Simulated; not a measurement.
# 2H-TiBr2 bilayer (2H stacking) in a perpendicular field, part 3 of 3

Aim: how the 2H-TiBr2 bilayer (2H stacking) screens a field along its normal, and what the field does to its bands. A positive field points along +c.

Plane-wave DFT, PBE-D4, built-in PAW.

So far, gap along the path (eV): step 3 (single point, field 0, start network) 0.696; step 5 (field -0.05 V/Å) 0.670; step 6 (field 0.1 V/Å) 0.624; step 7 (field 0.2 V/Å) 0.513; step 8 (field 0.3 V/Å) 0.406.

### 9. Response, atoms held

This step: plane-wave DFT, PBE-D4, built-in PAW; response to a field along the normal, atoms held.

The dipoles give the slope, and the difference of two potentials shows where the field is screened.

Numbers from this step:

| Quantity | Value |
| --- | --- |
| equivalent conductor thickness p/(ε₀AE) | 10.51 Å |
| distance between the outer atoms | 10.07 Å |

The dipole of the cell by applied field:

| applied field (V/Å) | dipole of the cell (e·Å) |
| --- | --- |
| -0.050 | -0.0296 |
| 0.000 | -1.2e-6 |
| 0.050 | 0.0296 |
| 0.100 | 0.0593 |
| 0.200 | 0.119 |
| 0.300 | 0.180 |

Local field over the applied field, running mean. From the potentials at -0.05 and 0.05 V/Å; running mean over 2.5 Å. Table of local field over applied field by z:

| z (Å) | local field over applied field |
| --- | --- |
| 4.5 | 0.999 |
| 5.0 | 0.996 |
| 5.5 | 0.989 |
| 6.0 | 0.970 |
| 6.5 | 0.921 |
| 7.0 | 0.819 |
| 7.5 | 0.665 |
| 8.0 | 0.490 |
| 8.5 | 0.317 |
| 9.0 | 0.188 |
| 9.5 | 0.122 |
| 10.0 | 0.106 |
| 10.5 | 0.102 |
| 11.0 | 0.101 |
| 11.5 | 0.0998 |
| 12.0 | 0.116 |
| 12.5 | 0.180 |
| 13.0 | 0.281 |
| 13.5 | 0.370 |
| 14.0 | 0.403 |
| 14.5 | 0.379 |
| 15.0 | 0.296 |
| 15.5 | 0.193 |
| 16.0 | 0.123 |
| 16.5 | 0.0999 |
| 17.0 | 0.101 |
| 17.5 | 0.102 |
| 18.0 | 0.105 |
| 18.5 | 0.118 |
| 19.0 | 0.174 |
| 19.5 | 0.295 |
| 20.0 | 0.464 |
| 20.5 | 0.640 |
| 21.0 | 0.799 |
| 21.5 | 0.911 |
| 22.0 | 0.965 |
| 22.5 | 0.987 |
| 23.0 | 0.995 |
| 23.5 | 0.998 |

Electrons, planar mean, per unit field. Induced electron density against z:

| z (Å) | induced electron density (e/Å³ per V/Å) |
| --- | --- |
| 4.5 | 6.1e-6 |
| 5.0 | 1.7e-5 |
| 5.5 | 4.8e-5 |
| 6.0 | 1.3e-4 |
| 6.5 | 3.8e-4 |
| 7.0 | 1.0e-3 |
| 7.5 | 0.00234 |
| 8.0 | 0.00361 |
| 8.5 | 0.00197 |
| 9.0 | 0.00109 |
| 9.5 | -9.6e-5 |
| 10.0 | -0.00123 |
| 10.5 | 2.2e-4 |
| 11.0 | 1.9e-4 |
| 11.5 | 0.00109 |
| 12.0 | -3.4e-4 |
| 12.5 | -0.00102 |
| 13.0 | -0.00220 |
| 13.5 | -0.00238 |
| 14.0 | -1.8e-4 |
| 14.5 | 0.00213 |
| 15.0 | 0.00242 |
| 15.5 | 0.00107 |
| 16.0 | 5.1e-4 |
| 16.5 | -0.00101 |
| 17.0 | -3.5e-4 |
| 17.5 | -2.8e-4 |
| 18.0 | 0.00111 |
| 18.5 | 4.0e-4 |
| 19.0 | -0.00104 |
| 19.5 | -0.00168 |
| 20.0 | -0.00358 |
| 20.5 | -0.00259 |
| 21.0 | -0.00115 |
| 21.5 | -4.3e-4 |
| 22.0 | -1.6e-4 |
| 22.5 | -5.5e-5 |
| 23.0 | -2.0e-5 |
| 23.5 | -7.0e-6 |

The smaller of the gaps on the path and on the k-mesh, counted as 0 under 0.03 eV. The gap by applied field:

| applied field (V/Å) | gap (eV) |
| --- | --- |
| -0.050 | 0.670 |
| 0.000 | 0.696 |
| 0.050 | 0.670 |
| 0.100 | 0.624 |
| 0.200 | 0.513 |
| 0.300 | 0.406 |

By hand: between -0.05 and 0.05 V/Å the dipole changes by 0.05927 e·Å, a slope of 0.5927 e·Å²/V. A perfect conductor of thickness t has p = ε₀AEt, so t = 180.95 × 0.5927 / 10.205 = 10.51 Å (e/ε₀ = 180.95 V·Å, A in Å²).

The induced dipole is that of a conductor 10.51 Å thick.

### 10. Field on, atoms free, field 0.1 V/Å

This step: plane-wave DFT, PBE-D4, built-in PAW.

Now the atoms may follow the field. A weak field makes forces of meV/Å to tens of meV/Å, so the force tolerance is set well below the usual one.

Input file input.yaml:

```yaml
crystal:
  lattice:
    - [3.432706582, 0.0, 0.0]
    - [-1.716353291, 2.9728111038, 0.0]
    - [0.0, 0.0, 28.0732613857]
  atoms:
    - { symbol: Br, position: [0.3333333333, 0.6666666667, 0.3205897554] }
    - { symbol: Ti, position: [0.0, 0.0, 0.3807656459] }
    - { symbol: Br, position: [0.3333333333, 0.6666666667, 0.4408915509] }
    - { symbol: Br, position: [0.0, 0.0, 0.5591084491] }
    - { symbol: Ti, position: [0.3333333333, 0.6666666667, 0.6192343541] }
    - { symbol: Br, position: [0.0, 0.0, 0.6794102446] }
kpoints:
  mp_grid: { grid: [12, 12, 1] }
hamiltonian:
  xc: pbe
  dispersion: d4
scf:
  occupations: { method: fermi_dirac, width: 0.05 }
  convergence: { dr2_threshold: 1.0e-10 }
efield:
  axis: 3
  dipole_correction: true
  ramp_position: 0.9608
  ramp_width: 0.0784
  amplitude: 0.1
relax:
  f_tol: 0.001
  max_steps: 60
output:
  write_potential: true
  write_density: true
  volumetric_format: npy
```

Started as:

```sh
$ dft run input.yaml --threads 4 --pin off --max-ram 6144MiB --backend cpu --events-out ev --progress --plain --runs-dir out
```

Numbers of over 12 decimals in the logs are rounded to 6 here.

Output:

```text
[...]
Crystal: 6 atoms, lattice volume = 286.482 Å³
Basis set: ecut = 420 eV, 5565 PW (Γ), exchange–correlation on 48×48×384 points (8 copies of the dense FFT grid, shifted against one another)
Bands: 32, of which v1, the nominal top of the filled ones, is band 26 counted from 1 (25 counted from 0)
Symmetry: 6 space group operations
k-points: 19 of 144 (time reversal used)
[...]
SCF iter   1: F=—  HF=-16141.022215 eV  |F-HF|=—  |Δ(HF+E_count)|=         —  Δρ=1.84e-2  dr2=3.66e0  ethr=3.10e-3  p=0.069 e·Å  D=4.36e-2 V/Å  ΔV_dip=-1.22 eV  dr2_dipole=8.69e-4  V_vac-E_F(+/−)=5.93/4.63 eV  ⟨swp⟩=9.4  Hψ=3171  notcnv=0
[...]
SCF iter  14: F=-16140.282017 eV  HF=-16140.282017 eV  |F-HF|=2.55e-11  |Δ(HF+E_count)|=  1.06e-10  Δρ=5.89e-8  dr2=1.06e-11  ethr=1.00e-12  p=0.059 e·Å  D=3.75e-2 V/Å  ΔV_dip=-1.05 eV  dr2_dipole=2.02e-15  V_vac-E_F(+/−)=4.22/2.75 eV  ⟨swp⟩=7.8  Hψ=3371  notcnv=0
SCF 1 converged in 14 iterations: F = -16140.282017 eV  dr2 = 1.06e-11
[...]
relax step   1: F+E_penalty+E_count = -16140.28201651 eV  Δ(F+E_penalty+E_count) = +0.000e0 eV  max|allowed force component| = 1.820e-2 eV/Å  Δτ_max = 0.0000 Å  (14 SCF iters, accepted)
[...]
SCF iter   8: F=-16140.282032 eV  HF=-16140.282032 eV  |F-HF|=1.27e-11  |Δ(HF+E_count)|=  5.09e-11  Δρ=1.06e-7  dr2=2.61e-11  ethr=1.00e-12  p=0.060 e·Å  D=3.78e-2 V/Å  ΔV_dip=-1.06 eV  dr2_dipole=3.80e-16  V_vac-E_F(+/−)=4.22/2.76 eV  ⟨swp⟩=6.6  Hψ=3664  notcnv=0
SCF 2 converged in 8 iterations: F = -16140.282032 eV  dr2 = 2.61e-11
relax step   2: F+E_penalty+E_count = -16140.28203176 eV  Δ(F+E_penalty+E_count) = -1.525e-5 eV  max|allowed force component| = 6.944e-3 eV/Å  Δτ_max = 0.0013 Å  (8 SCF iters, accepted)
SCF iter   1: F=—  HF=-16140.281990 eV  |F-HF|=—  |Δ(HF+E_count)|=         —  Δρ=2.86e-5  dr2=1.57e-6  ethr=5.98e-8  p=0.060 e·Å  D=3.78e-2 V/Å  ΔV_dip=-1.06 eV  dr2_dipole=3.79e-7  V_vac-E_F(+/−)=4.22/2.76 eV  ⟨swp⟩=2.1  Hψ=1193  notcnv=0
[...]
SCF iter   7: F=-16140.282035 eV  HF=-16140.282035 eV  |F-HF|=2.73e-11  |Δ(HF+E_count)|=  1.82e-11  Δρ=1.10e-7  dr2=5.70e-11  ethr=1.00e-12  p=0.060 e·Å  D=3.77e-2 V/Å  ΔV_dip=-1.06 eV  dr2_dipole=2.66e-14  V_vac-E_F(+/−)=4.22/2.75 eV  ⟨swp⟩=8.1  Hψ=3223  notcnv=0
SCF 3 converged in 7 iterations: F = -16140.282035 eV  dr2 = 5.70e-11
relax step   3: F+E_penalty+E_count = -16140.28203452 eV  Δ(F+E_penalty+E_count) = -2.753e-6 eV  max|allowed force component| = 2.853e-4 eV/Å  Δτ_max = 0.0006 Å  (7 SCF iters, accepted)
[...]
the band table was solved once a step of the walk had ended and its energy, with any forces and stress, was formed, with the checks that follow a solve (2773 applications of the Hamiltonian). They found nothing against the state; the energy, forces and stress were not computed again (output.eigenvalues in the input reference)
SCF converged after 7 iterations
Free energy (F): -16140.282035 eV
[...]
Internal energy: -16140.281895 eV  (E = F + TS)
E sigma→0 (E₀):  -16140.281965 eV
Entropy (-TS):   -0.000139 eV (-0.023 meV/atom)
Fermi energy:    2.462857 eV
Dipole field:    D = 0.037695 V/Å  (p = 0.059679 e·Å, saw-weighted, corrected)
Work function:   not extracted (applied field tilts the vacuum); planar V_es + V_field profile in the machine report
[...]
--- Forces (eV/Å), atoms counted from 1 ---
  atom   1  Br     0.00000000    -0.00000000    -0.00012132
  atom   2  Ti     0.00000000     0.00000000    -0.00006313
  atom   3  Br     0.00000000    -0.00000000     0.00028521
  atom   4  Br    -0.00000000     0.00000000    -0.00012663
  atom   5  Ti    -0.00000000    -0.00000000    -0.00001842
  atom   6  Br     0.00000000     0.00000000     0.00004396
  max |Σ_I F_I| component: 3.37e-7 eV/Å
--- Band table (eV; the first three rows and the last of 19) ---
  k-point 0: bands = [... 22 lower, -0.7713, -0.7713, 1.7590, 1.9891, 3.0653, 3.0653, 3.1993, 3.1993, ... 2 higher]
  k-point 1: bands = [... 22 lower, -1.0185, -0.8774, 1.7549, 1.9487, 2.9955, 3.0638, 3.1323, 3.1816, ... 2 higher]
  k-point 2: bands = [... 22 lower, -1.2390, -1.1392, 1.6750, 1.8145, 2.8987, 3.0832, 3.0866, 3.2103, ... 2 higher]
  k-point 18: bands = [... 22 lower, -1.9894, -1.8550, 2.0530, 2.1934, 3.0907, 3.2255, 3.5228, 3.7808, ... 2 higher]
--- Relaxed structure (3 steps of the walk, 3 accepted, 0 SCFs on fresh bases) ---
  F+E_penalty+E_count = -16140.28203452 eV   max|allowed force component| = 2.853e-4 eV/Å
  atoms:
    - { symbol: Br, position: [0.333333, 0.666667, 0.320566] }
    - { symbol: Ti, position: [0, -2.7746169926479403e-17, 0.380793] }
    - { symbol: Br, position: [0.333333, 0.666667, 0.440878] }
    - { symbol: Br, position: [0, -2.7758306312014676e-17, 0.559101] }
    - { symbol: Ti, position: [0.333333, 0.666667, 0.619260] }
    - { symbol: Br, position: [0, -2.77582168844783e-17, 0.679403] }
```

It took 8.8 s on 4 threads of Intel Xeon Platinum 8375C at 2.90GHz (Ice Lake), shared host; peak memory 0.66 GiB.

Hardly anything moved in the relaxation; the energy changed by under 0.2 meV an atom.

Numbers from this step:

| Item | Value |
| --- | --- |
| energy at zero smearing | -16140.2820 eV |
| dipole along the normal | 0.05968 e·Å |

The relaxation took 3 steps and lowered the energy by 1.8e-5 eV; the largest force on the free atoms ends at 2.8e-4 eV/Å.

The dipole is 0.0597 e·Å, and the gap on the mesh 0.651 eV.

### 11. Field on, atoms free, field -0.1 V/Å

The opposite sign, again from the field-free geometry; the difference of the two cancels what relaxes without a field.

input.yaml, as its differences from that of step 10:

```diff
@@ -25,3 +25,3 @@
   ramp_width: 0.0784
-  amplitude: 0.1
+  amplitude: -0.1
 relax:
```

Output:

```text
[...]
Crystal: 6 atoms, lattice volume = 286.482 Å³
Basis set: ecut = 420 eV, 5565 PW (Γ), exchange–correlation on 48×48×384 points (8 copies of the dense FFT grid, shifted against one another)
Bands: 32, of which v1, the nominal top of the filled ones, is band 26 counted from 1 (25 counted from 0)
Symmetry: 6 space group operations
k-points: 19 of 144 (time reversal used)
[...]
F+E_penalty+E_count = -16140.28203452 eV   max|allowed force component| = 2.857e-4 eV/Å
  atoms:
    - { symbol: Br, position: [0.333333, 0.666667, 0.320597] }
    - { symbol: Ti, position: [0, -2.776451314165503e-17, 0.380740] }
    - { symbol: Br, position: [0.333333, 0.666667, 0.440899] }
    - { symbol: Br, position: [0, -2.7750854452502815e-17, 0.559122] }
    - { symbol: Ti, position: [0.333333, 0.666667, 0.619207] }
    - { symbol: Br, position: [0, -2.774732403149549e-17, 0.679434] }
[key lines of the parts left out:]
SCF converged after 7 iterations
Free energy (F): -16140.282035 eV
Fermi energy:    2.462857 eV
Dipole field:    D = -0.037695 V/Å  (p = -0.059679 e·Å, saw-weighted, corrected)
```

The job ended after 8.8 s (4 threads; peak memory 0.66 GiB; 33 s of CPU time).

No atom moved by 0.005 Å in the relaxation.

Numbers from this step:

| Property | Result |
| --- | --- |
| dipole along the normal | -0.05968 e·Å |

The relaxation took 3 steps and lowered the energy by 1.8e-5 eV; the largest force on the free atoms ends at 2.9e-4 eV/Å.

The dipole is -0.0597 e·Å, and the gap on the mesh 0.651 eV.

### 12. Response, atoms relaxed

This step: plane-wave DFT, PBE-D4, built-in PAW; response to a field along the normal, atoms relaxed.

The same analysis on the two relaxed runs holds the ionic part too; their mesh is coarser, so small differences from the held value can come from that.

Numbers from this step:

```
equivalent conductor thickness p/(ε₀AE) : 10.58 Å
```

Dipole of the cell against applied field:

| applied field (V/Å) | dipole of the cell (e·Å) |
| --- | --- |
| -0.1000 | -0.0597 |
| 0.1000 | 0.0597 |

Local field over the applied field, running mean. From the potentials at -0.1 and 0.1 V/Å; running mean over 2.5 Å. Table of local field over applied field by z:

| z (Å) | local field over applied field |
| --- | --- |
| 4.5 | 0.999 |
| 5.0 | 0.996 |
| 5.5 | 0.989 |
| 6.0 | 0.969 |
| 6.5 | 0.916 |
| 7.0 | 0.790 |
| 7.5 | 0.648 |
| 8.0 | 0.521 |
| 8.5 | 0.375 |
| 9.0 | 0.223 |
| 9.5 | 0.140 |
| 10.0 | 0.0713 |
| 10.5 | 0.0120 |
| 11.0 | 0.0156 |
| 11.5 | 0.0736 |
| 12.0 | 0.127 |
| 12.5 | 0.219 |
| 13.0 | 0.324 |
| 13.5 | 0.375 |
| 14.0 | 0.364 |
| 14.5 | 0.375 |
| 15.0 | 0.336 |
| 15.5 | 0.236 |
| 16.0 | 0.136 |
| 16.5 | 0.0833 |
| 17.0 | 0.0224 |
| 17.5 | 0.00780 |
| 18.0 | 0.0598 |
| 18.5 | 0.133 |
| 19.0 | 0.204 |
| 19.5 | 0.351 |
| 20.0 | 0.502 |
| 20.5 | 0.630 |
| 21.0 | 0.766 |
| 21.5 | 0.904 |
| 22.0 | 0.964 |
| 22.5 | 0.987 |
| 23.0 | 0.995 |
| 23.5 | 0.998 |

The induced electron density oscillates, so the rows of the table below give means over windows of 2.92 Å about each position, cut where the curve ends. Its maxima inside the range that stand out by 2 % of the span (Å: e/Å³ per V/Å): 8.2: 0.00541, 11.1: 0.0142, 14.9: 0.00406, 17.8: 0.0143. Its minima: 10.2: -0.0143, 13.2: -0.00406, 17.0: -0.0142, 19.9: -0.00541.

Electrons, planar mean, per unit field. Induced electron density against z; means over each step:

z (Å), induced electron density (e/Å³ per V/Å) and a bar from the least value:
```
     5.55     0.0002 #####################
     8.47     0.0013 ##############################
    11.39     0.0004 ######################
    14.31     0.0002 #####################
    17.23     0.0002 ####################
    20.15    -0.0022 
    23.07    -0.0001 ##################
```

The induced dipole is that of a conductor 10.58 Å thick.

### 13. The same run with other settings: scf.eigensolver.kind = "davidson"

This step: plane-wave DFT, PBE-D4, built-in PAW.

A run with a changed input: it repeats the earlier run at 0.05 V/Å with scf.eigensolver.kind to davidson.

input.yaml, the sections that differ from step 11:

```yaml
kpoints:
  mp_grid: { grid: [18, 18, 1] }
  band_path:
    path: [[0, 0, 0], [0.5, 0, 0], [0.33333333, 0.33333333, 0], [0, 0, 0]]
    npoints: 16
scf:
  occupations: { method: fermi_dirac, width: 0.05 }
  convergence: { dr2_threshold: 1.0e-10 }
  eigensolver: { kind: davidson }
efield:
  axis: 3
  dipole_correction: true
  ramp_position: 0.97
  ramp_width: 0.06
  amplitude: 0.05
# crystal, hamiltonian, output: as in step 11
# relax: removed
```

Output:

```text
[...]
Crystal: 6 atoms, lattice volume = 286.482 Å³
Basis set: ecut = 420 eV, 5565 PW (Γ)
Bands: 32, of which v1, the nominal top of the filled ones, is band 26 counted from 1 (25 counted from 0)
Symmetry: 6 space group operations
k-points: 37 of 324 (time reversal used)
[...]
SCF iter  15: F=-16140.279891 eV  HF=-16140.279891 eV  |F-HF|=4.73e-11  |Δ(HF+E_count)|=  3.64e-11  Δρ=9.96e-8  dr2=7.34e-11  ethr=1.00e-12  p=0.030 e·Å  D=1.87e-2 V/Å  ΔV_dip=-0.53 eV  dr2_dipole=4.03e-13  V_vac-E_F(+/−)=3.89/3.13 eV  ⟨swp⟩=2.0  Hψ=2156  notcnv=0
SCF 1 converged in 15 iterations: F = -16140.279891 eV  dr2 = 7.34e-11
[...]
SCF converged after 15 iterations
Free energy (F): -16140.279891 eV
[...]
Internal energy: -16140.279797 eV  (E = F + TS)
E sigma→0 (E₀):  -16140.279844 eV
Entropy (-TS):   -0.000095 eV (-0.016 meV/atom)
Fermi energy:    2.455287 eV
Dipole field:    D = 0.018720 V/Å  (p = 0.029638 e·Å, saw-weighted, corrected)
Work function:   not extracted (applied field tilts the vacuum); planar V_es + V_field profile in the machine report
[...]
--- Band table (eV; the first three rows and the last of 37) ---
  k-point 0: bands = [... 22 lower, -0.8025, -0.8025, 1.7759, 1.9737, 3.0976, 3.0976, 3.1731, 3.1731, ... 2 higher]
  k-point 1: bands = [... 22 lower, -0.9257, -0.8509, 1.7770, 1.9551, 3.0665, 3.0960, 3.1368, 3.1721, ... 2 higher]
  k-point 2: bands = [... 22 lower, -1.0634, -0.9835, 1.7663, 1.8923, 2.9801, 3.0850, 3.0980, 3.1751, ... 2 higher]
  k-point 36: bands = [... 22 lower, -1.9564, -1.8874, 2.0839, 2.1637, 3.1241, 3.1932, 3.5373, 3.7678, ... 2 higher]
```

Run time: 12 s. Hardware: 4 threads; peak memory 0.72 GiB; 46 s of CPU time.

This step gave:

```
dipole along the normal            : 0.02964 e·Å
gap along the path                 : 0.6702 eV
smallest direct gap along the path : 0.9604 eV
gap, the smaller of path and mesh  : 0.6702 eV
```

The electronic bands at the labelled points (eV, zero at the Fermi level of the run, which the smearing sets inside the gap):

| point | band 23 | band 24 | band 25 | band 26 | band 27 | band 28 | band 29 | band 30 |
| --- | --- | --- | --- | --- | --- | --- | --- | --- |
| Γ | -3.26 | -3.26 | -0.68 | -0.48 | 0.64 | 0.64 | 0.72 | 0.72 |
| halfway | -3.88 | -3.80 | -0.95 | -0.87 | 0.54 | 0.72 | 0.75 | 0.83 |
| M | -4.07 | -3.97 | -1.27 | -1.16 | 1.13 | 1.15 | 1.20 | 1.25 |
| halfway | -4.41 | -4.33 | -0.81 | -0.72 | 0.91 | 0.98 | 1.26 | 1.32 |
| K | -4.41 | -4.34 | -0.37 | -0.29 | 0.67 | 0.74 | 1.08 | 1.31 |
| halfway | -4.17 | -4.07 | -0.90 | -0.82 | 0.40 | 0.61 | 0.89 | 0.96 |
| Γ | -3.26 | -3.26 | -0.68 | -0.48 | 0.64 | 0.64 | 0.72 | 0.72 |

| quantity | this run | earlier run | difference |
| --- | --- | --- | --- |
| dipole along the normal (e·Å) | 0.02964 | 0.02964 | 1.5e-6 |
| gap along the path (eV) | 0.6702 | 0.6702 | -2.0e-6 |
| smallest direct gap along the path (eV) | 0.9604 | 0.9604 | -4.0e-6 |

Nothing in the table moves by 0.01 in its unit (for the dipole 0.5 % and 5e-5 e·Å). The run took 15 SCF cycles against 14.

The path shows an indirect gap of 0.67 eV (valence top at K, conduction bottom between K and Γ). The least direct gap is 0.96 eV.

### 14. The same run with other settings

Another changed input: it repeats the earlier run at 0.05 V/Å with scf.n_extra_bands to 8, scf.mixing.algorithm to anderson and scf.mixing.beta to 0.1.

input.yaml, as its differences from that of step 13:

```diff
@@ -23,3 +23,4 @@
   convergence: { dr2_threshold: 1.0e-10 }
-  eigensolver: { kind: davidson }
+  n_extra_bands: 8
+  mixing: { algorithm: anderson, beta: 0.1 }
 efield:
```

Output:

```text
[...]
Crystal: 6 atoms, lattice volume = 286.482 Å³
Basis set: ecut = 420 eV, 5565 PW (Γ)
Bands: 34, of which v1, the nominal top of the filled ones, is band 26 counted from 1 (25 counted from 0)
Symmetry: 6 space group operations
k-points: 37 of 324 (time reversal used)
[...]
SCF iter   1: F=—  HF=-16141.020314 eV  |F-HF|=—  |Δ(HF+E_count)|=         —  Δρ=1.84e-2  dr2=3.64e0  ethr=3.10e-3  p=0.035 e·Å  D=2.18e-2 V/Å  ΔV_dip=-0.61 eV  dr2_dipole=2.14e-4  V_vac-E_F(+/−)=5.64/4.96 eV  ⟨swp⟩=9.8  Hψ=6888  notcnv=0
[...]
SCF iter  26: F=-16140.279891 eV  HF=-16140.279891 eV  |F-HF|=3.64e-11  |Δ(HF+E_count)|=  1.27e-10  Δρ=8.84e-8  dr2=1.29e-11  ethr=1.00e-12  p=0.030 e·Å  D=1.87e-2 V/Å  ΔV_dip=-0.53 eV  dr2_dipole=3.26e-13  V_vac-E_F(+/−)=3.89/3.13 eV  ⟨swp⟩=3.8  Hψ=3271  notcnv=0
SCF 1 converged in 26 iterations: F = -16140.279891 eV  dr2 = 1.29e-11
[...]
SCF converged after 26 iterations
Stability not checked: this state was not tested for a lower state beside it, because the mixer in use, unlike msr1, does not test its closes by its own steps (another_mixer; see scf.mixing.algorithm and scf.lower_state_search)
Free energy (F): -16140.279891 eV
[...]
Internal energy: -16140.279797 eV  (E = F + TS)
E sigma→0 (E₀):  -16140.279844 eV
Entropy (-TS):   -0.000095 eV (-0.016 meV/atom)
Fermi energy:    2.455288 eV
Dipole field:    D = 0.018719 V/Å  (p = 0.029636 e·Å, saw-weighted, corrected)
Work function:   not extracted (applied field tilts the vacuum); planar V_es + V_field profile in the machine report
[...]
--- Band table (eV; the first three rows and the last of 37) ---
  k-point 0: bands = [... 22 lower, -0.8025, -0.8025, 1.7759, 1.9737, 3.0976, 3.0976, 3.1731, 3.1731, ... 4 higher]
  k-point 1: bands = [... 22 lower, -0.9257, -0.8509, 1.7770, 1.9551, 3.0665, 3.0961, 3.1368, 3.1721, ... 4 higher]
  k-point 2: bands = [... 22 lower, -1.0634, -0.9835, 1.7663, 1.8923, 2.9801, 3.0850, 3.0980, 3.1751, ... 4 higher]
  k-point 36: bands = [... 22 lower, -1.9564, -1.8875, 2.0839, 2.1637, 3.1241, 3.1932, 3.5373, 3.7678, ... 4 higher]
```

Wall time 15 s (4 threads); peak memory 0.82 GiB.

The electronic bands at the labelled points (eV, zero at the Fermi level of the run, which the smearing sets inside the gap):

(Unchanged from step 13.)

| quantity | this run | earlier run | difference |
| --- | --- | --- | --- |
| dipole along the normal (e·Å) | 0.02964 | 0.02964 | -4.1e-7 |
| gap along the path (eV) | 0.6702 | 0.6702 | 0 |
| smallest direct gap along the path (eV) | 0.9604 | 0.9604 | 1.0e-6 |

Nothing in the table moves by 0.01 in its unit (for the dipole 0.5 % and 5e-5 e·Å). The run took 26 SCF cycles against 14.

On this path the gap is indirect, 0.67 eV, with the valence top at K and the conduction bottom between K and Γ. The least direct gap is 0.96 eV.

### 15. What came out

```
gap without field                             : 0.696 eV
ionisation energy, upper face                 : 3.84 eV
electron affinity, upper face                 : 3.14 eV
equivalent conductor thickness, atoms held    : 10.5 Å
equivalent conductor thickness, atoms relaxed : 10.6 Å
```

The induced dipole equals that of a perfect conductor 10.51 Å thick, while the outer atoms lie 10.07 Å apart; an out-of-plane ε follows only once a thickness t is chosen, by 1 − 1/ε = 10.51 Å / t. The gap goes from 0.70 eV to 0.41 eV at 0.3 V/Å. Letting the atoms follow the field adds 0.07 Å to the equivalent conductor thickness: the ionic part of the response. Semilocal functionals give gaps that are too small, and excitons are not included. Spin-orbit coupling is left out.

[Logs are printed without paths, hosts, clocks, repeated set-up lines and the standing remarks that a program may print on its own settings, such as how far it seeks lower states.]

[Hosts, paths, dates, database ids (printed as entryN), source tags and the programs' standing remarks are cut or masked in the printed files.]

[Maps of the electrostatic potential energy from the program leave out the sawtooth potential of an applied field or a dipole correction, so their vacuum need not be flat; planar profiles and work functions include it.]
